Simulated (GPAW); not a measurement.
## A GW chain in GPAW: ZrS2 (1T monolayer)

Wanted: ground state, empty states, screening and self-energy for ZrS2 (1T monolayer).

Method: LDA and many-body steps on it, plane waves, in GPAW 26.7.0.

Most raw output is cut from this account.

## 1. Starting point

The cell holds 3 atoms: 1 Zr and 2 S. Cell: a = 4.083 Å, b = 4.083 Å, c = 14.300 Å, α = 90.0°, β = 90.0°, γ = 120.0°. Vacuum lies along c.

The start is a generated structure, not a measured one.

## 2. Relaxation

This step: GPAW 26.7.0; DFT, LDA, plane waves, PAW.

Gaps follow bond lengths, so the structure is brought to rest first.

The input, run.py:

```python
import json
import numpy as np
from gpaw.mpi import world
from ase import Atoms
from ase.constraints import FixSymmetry
from ase.filters import FrechetCellFilter
from ase.optimize import BFGS
from gpaw import GPAW, PW, FermiDirac

atoms = Atoms(['Zr', 'S', 'S'],
    cell=[[4.0833875000, 0.0000000000, 0.0000000000],
      [-2.0416937500, 3.5363173085, 0.0000000000],
      [0.0000000000, 0.0000000000, 14.3000000000]],
    scaled_positions=[[0.0000000000, 0.0000000000, 0.5000000000],
      [0.3333333333, 0.6666666667, 0.6160304632],
      [0.6666666667, 0.3333333333, 0.3839695368]],
    pbc=(True, True, False))
atoms.set_constraint(FixSymmetry(atoms))
atoms.calc = GPAW(mode=PW(550),
    xc='LDA',
    kpts={'size': (9, 9, 1), 'gamma': True},
    occupations=FermiDirac(0.02),
    convergence={'density': 1e-5},
    txt='relax.txt')
steps = []
opt = BFGS(FrechetCellFilter(atoms, mask=[1, 1, 0, 0, 0, 1]), logfile='bfgs.log')
opt.attach(lambda: steps.append([atoms.get_potential_energy(), atoms.cell[:], atoms.positions.copy(), atoms.get_forces()]))
converged = opt.run(fmax=0.03, steps=50)
res = {'converged': bool(converged), 'steps': steps, 'cell': atoms.cell[:], 'frac': atoms.get_scaled_positions()}

if world.rank == 0:
    with open('result.json', 'w') as f:
        json.dump(res, f, default=lambda x: x.tolist())
```

On the command line:

```console
$ mpirun -n 4 gpaw python run.py
```

Run time: 57 s. Hardware: 4 MPI ranks of Arm Neoverse V1, shared host; peak memory 0.98 GiB.

The steps of the relaxation:

```
step  energy less that of the first step (eV)  largest force (eV/Å)
   1                                   0.0000                2.9397
   2                                  -0.6125                2.6808
   3                                  -2.2243                0.9478
   4                                  -2.3334                1.0750
   5                                  -2.4117                0.1132
   6                                  -2.4142                0.1824
   7                                  -2.4179                0.2329
   8                                  -2.4222                0.2032
   9                                  -2.4249                0.0901
  10                                  -2.4256                0.0165
```

The atoms that moved most (Å):

```csv
atom,dx,dy,dz,length
S3,0.000,0.000,0.219,0.219
S2,0.000,0.000,-0.219,0.219
```

The relaxed structure:

```xyz
3
Lattice="3.5958 0.0000 0.0000 -1.7979 3.1140 0.0000 0.0000 0.0000 14.3000" Properties=species:S:1:pos:R:3
Zr    0.0000    0.0000    7.1500
S     0.0000    2.0760    8.5900
S     1.7979    1.0380    5.7100
```

## 3. Ground state

The ground-state density comes first.

The input, run.py:

```python
import json
import numpy as np
from gpaw.mpi import world
from ase import Atoms
from gpaw import GPAW, PW, FermiDirac

atoms = Atoms(['Zr', 'S', 'S'],
    cell=[[3.5957517216, 0.0000000000, 0.0000000000],
      [-1.7978758608, 3.1140123366, 0.0000000000],
      [0.0000000000, 0.0000000000, 14.3000000000]],
    scaled_positions=[[0.0000000000, 0.0000000000, 0.5000000000],
      [0.3333333333, 0.6666666667, 0.6007017795],
      [0.6666666667, 0.3333333333, 0.3992982205]],
    pbc=(True, True, False))
calc = GPAW(mode=PW(450),
    xc='LDA',
    kpts={'size': (12, 12, 1), 'gamma': True},
    occupations=FermiDirac(0.001),
    nbands=-7,
    convergence={'density': 1e-6, 'bands': -3},
    maxiter=100,
    txt='gs.txt')
atoms.calc = calc
res = {'energy': atoms.get_potential_energy()}
kpts = calc.get_ibz_k_points()
res['kpts'] = kpts
res['eigenvalues'] = [calc.get_eigenvalues(kpt=k) for k in range(len(kpts))]
res['n_electrons'] = calc.get_number_of_electrons()
calc.write('gs.gpw')

if world.rank == 0:
    with open('result.json', 'w') as f:
        json.dump(res, f, default=lambda x: x.tolist())
```

On the command line:

```console
$ mpirun -n 4 gpaw python run.py
```

It took 9 s on 4 MPI ranks; peak memory 0.71 GiB.

This step gave:

| Property | Result |
| --- | --- |
| total energy | -22.15 eV |
| gap | 0.9490 eV |
| k of the valence top | 0, 0, 0 |
| k of the conduction bottom | 0.5, 0.5, 0 |
| least direct gap | 1.562 eV |

The gap is indirect, with the least direct gap 0.61 eV higher.

## 4. Bands along the symmetry lines

Levels along a band path, at the cheap level, show where the edges lie and whether the meshes to come will hold them.

The input, run.py:

```python
import json
import numpy as np
from gpaw.mpi import world
from gpaw import GPAW

path = [[0.000000, 0.000000, 0.000000],
    [0.062500, 0.000000, 0.000000],
    [0.125000, 0.000000, 0.000000],
    [0.187500, 0.000000, 0.000000],
    [0.250000, 0.000000, 0.000000],
    [0.312500, 0.000000, 0.000000],
    [0.375000, 0.000000, 0.000000],
    [0.437500, 0.000000, 0.000000],
    [0.500000, 0.000000, 0.000000],
    [0.479167, 0.041667, 0.000000],
    [0.458333, 0.083333, 0.000000],
    [0.437500, 0.125000, 0.000000],
    [0.416667, 0.166667, 0.000000],
    [0.395833, 0.208333, 0.000000],
    [0.375000, 0.250000, 0.000000],
    [0.354167, 0.291667, 0.000000],
    [0.333333, 0.333333, 0.000000],
    [0.291667, 0.291667, 0.000000],
    [0.250000, 0.250000, 0.000000],
    [0.208333, 0.208333, 0.000000],
    [0.166667, 0.166667, 0.000000],
    [0.125000, 0.125000, 0.000000],
    [0.083333, 0.083333, 0.000000],
    [0.041667, 0.041667, 0.000000],
    [0.000000, 0.000000, 0.000000]]
calc = GPAW('gs.gpw').fixed_density(kpts=path,
    symmetry='off',
    nbands=22,
    convergence={'bands': 18},
    txt='bands.txt')
res = {}
kpts = calc.get_ibz_k_points()
res['kpts'] = kpts
res['eigenvalues'] = [calc.get_eigenvalues(kpt=k) for k in range(len(kpts))]
res['n_electrons'] = calc.get_number_of_electrons()

if world.rank == 0:
    with open('result.json', 'w') as f:
        json.dump(res, f, default=lambda x: x.tolist())
```

On the command line:

```console
$ mpirun -n 4 gpaw python run.py
```

The job ended after 12 s (4 MPI ranks; peak memory 0.78 GiB).

Numbers from this step:

- gap: 0.9490 eV
- k of the valence top: 0, 0, 0
- k of the conduction bottom: 0.5, 0, 0
- least direct gap: 1.562 eV

The gap is 0.949 eV, as in the run before at this level.

The electronic bands at the labelled points (eV, zero at the top of the highest filled band):

```
  point  band 9  band 10  band 11  band 12  band 13  band 14  band 15  band 16
      Γ   -2.77    -1.02     0.00     0.00     1.56     1.56     2.50     5.37
halfway   -2.51    -2.47    -0.92    -0.54     1.34     2.85     3.21     4.63
      M   -2.56    -2.46    -1.27    -0.96     0.95     3.47     3.83     5.80
halfway   -2.40    -2.25    -1.91    -1.33     1.71     3.37     3.47     5.16
      K   -3.31    -1.95    -1.95    -1.68     2.36     3.16     3.16     5.45
halfway   -2.89    -2.08    -1.67    -0.56     1.99     2.29     3.58     4.62
      Γ   -2.77    -1.02     0.00     0.00     1.56     1.56     2.50     5.37
```

## 5. Empty states on the mesh, 9×9×1 mesh, 270 bands

The sums over transitions need many empty states on a uniform mesh; this step solves for them.

The input, run.py:

```python
import json
import numpy as np
from gpaw.mpi import world
from gpaw import GPAW

calc = GPAW('gs.gpw').fixed_density(kpts={'size': (9, 9, 1), 'gamma': True},
    parallel={'domain': 1, 'band': 1},
    txt='nscf.txt')
calc.diagonalize_full_hamiltonian(nbands=270)
calc.write('full.gpw', mode='all')
res = {}
kpts = calc.get_ibz_k_points()
res['kpts'] = kpts
res['eigenvalues'] = [calc.get_eigenvalues(kpt=k) for k in range(len(kpts))]
res['n_electrons'] = calc.get_number_of_electrons()

if world.rank == 0:
    with open('result.json', 'w') as f:
        json.dump(res, f, default=lambda x: x.tolist())
```

On the command line:

```console
$ mpirun -n 4 gpaw python run.py
```

Wall time 1.9 min (4 MPI ranks); peak memory 4.6 GiB; 7.8 min of CPU time.

This step gave:

- gap: 0.9734 eV
- k of the valence top: 0, 0, 0
- k of the conduction bottom: 0.4444, 0, 0
- least direct gap: 1.562 eV
- k points computed: 12
- lowest point of the top converged band, above the valence top: 76.0701 eV

On this mesh the gap is 0.973 eV.

## 6. Screening and self-energy, 9×9×1 mesh, 120 bands, screening to 48 eV

Now the one-shot GW correction: screening in the RPA, then the self-energy of the levels asked for.

This step: G0W0 on LDA, plane waves, PAW.

The input, run.py:

```python
import json
import numpy as np
from gpaw.mpi import world
from gpaw.response.g0w0 import G0W0

gw = G0W0('full.gpw',
    filename='gw',
    kpts=[0, 9],
    bands=(10, 14),
    ecut=48,
    nbands=120,
    truncation='2D',
    integrate_gamma='sphere',
    q0_correction=True,
    frequencies={'type': 'nonlinear', 'domega0': 0.15, 'omega2': 15.0},
    eta=0.1,
    nblocksmax=True)
gw.calculate()
res = {mode: {k: v for k, v in r.items() if k != 'sigma_eskwn'}
       for mode, r in gw.all_results.items()}

if world.rank == 0:
    with open('result.json', 'w') as f:
        json.dump(res, f, default=lambda x: x.tolist())
```

On the command line:

```console
$ mpirun -n 4 gpaw python run.py
```

The job ended after 2.3 min (4 MPI ranks; peak memory 1.9 GiB; 9.1 min of CPU time).

Numbers from this step:

- G0W0 gap on the points computed: 2.379 eV
- least direct G0W0 gap on the computed points: 3.196 eV
- Z at the valence top: 0.7329
- Z at the conduction bottom: 0.7343
- starting gap on the mesh: 0.9734 eV
- k of the valence top: 0, 0, 0
- k of the conduction bottom: 0.4444, 0, 0

The gap on the mesh goes from 0.97 eV to 2.38 eV, a correction of +1.41 eV. The start differs from the 0.95 eV found before because the two sample other k points.

Limits: finite bands, cutoff and mesh; no spin-orbit coupling. v1 is the top filled band, c1 the lowest empty one. The levels before and after the correction (eV, zero at the valence-band top of each column):

|  | conduction bottom | valence top |
| --- | --- | --- |
| Kohn-Sham | 0.97 | 0.00 |
| G0W0 | 2.38 | 0.00 |

```
                    level  energy (eV)
Kohn-Sham         Γ v2-v1        0.000
Kohn-Sham         Γ c1-c2        1.562
Kohn-Sham  (0.444 0 0) v2       -1.256
Kohn-Sham  (0.444 0 0) v1       -0.971
Kohn-Sham  (0.444 0 0) c1        0.973
Kohn-Sham  (0.444 0 0) c2        3.433
     G0W0         Γ v2-v1        0.000
     G0W0         Γ c1-c2        3.196
     G0W0  (0.444 0 0) v2       -1.438
     G0W0  (0.444 0 0) v1       -1.090
     G0W0  (0.444 0 0) c1        2.379
     G0W0  (0.444 0 0) c2        5.234
```

## 7. Where the time went

Times are wall times on 4 MPI ranks of Arm Neoverse V1, shared host, good to a factor of about two.

| step | time | share | memory (GiB) |
| --- | --- | --- | --- |
| relaxation | 57 s | 17 % | 0.98 |
| ground state | 9 s | 3 % | 0.71 |
| bands along the symmetry lines | 12 s | 4 % | 0.78 |
| empty states on the mesh | 1.9 min | 35 % | 4.6 |
| screening and self-energy | 2.3 min | 41 % | 1.9 |

## 8. Results

| Item | Value |
| --- | --- |
| LDA gap | 0.95 eV, indirect |
| G0W0 gap on the mesh | 2.38 eV |
| G0W0 gap over the zone (rigid shift) | 2.35 eV |
| GW settings | 9×9×1 mesh, 120 bands, screening to 48 eV, full frequency, Hilbert transform |
| known limits | not at the basis limit; no spin-orbit coupling |

In words: G0W0 moves the gap on the mesh from 0.97 eV to 2.38 eV (+1.41 eV), with Z of 0.73 and 0.73 at the edges. The mesh misses the band edges by 0.02 eV in all; a rigid shift gives 2.35 eV for the zone. Only 2 of the mesh's irreducible points were corrected, so a valley elsewhere could overtake. Bands and cutoff are finite, so the gap is not at the basis limit. The miss can reach some tenths of an eV and take either sign; the mesh is an error of its own. These stock PAW sets were not made for GW. In the G0W0 run levels were corrected at 2 k points alone, so a gap called «on the mesh» is the least over those, and an edge elsewhere would be missed. The many-body steps are scalar-relativistic: spin-orbit coupling is not in them.

[Paths, hosts, dates, memory and timing lines, banners, echoed tables and standing remarks are left out of the program output.]

[Logs are printed without paths, hosts, clocks, repeated set-up lines and the standing remarks that a program may print on its own settings, such as how far it seeks lower states.]

[Runs of the session that timed out or met a known fault of the program may be left out.]

[Hosts, paths, dates, database ids (printed as entryN), source tags and the programs' standing remarks are cut or masked in the printed files.]
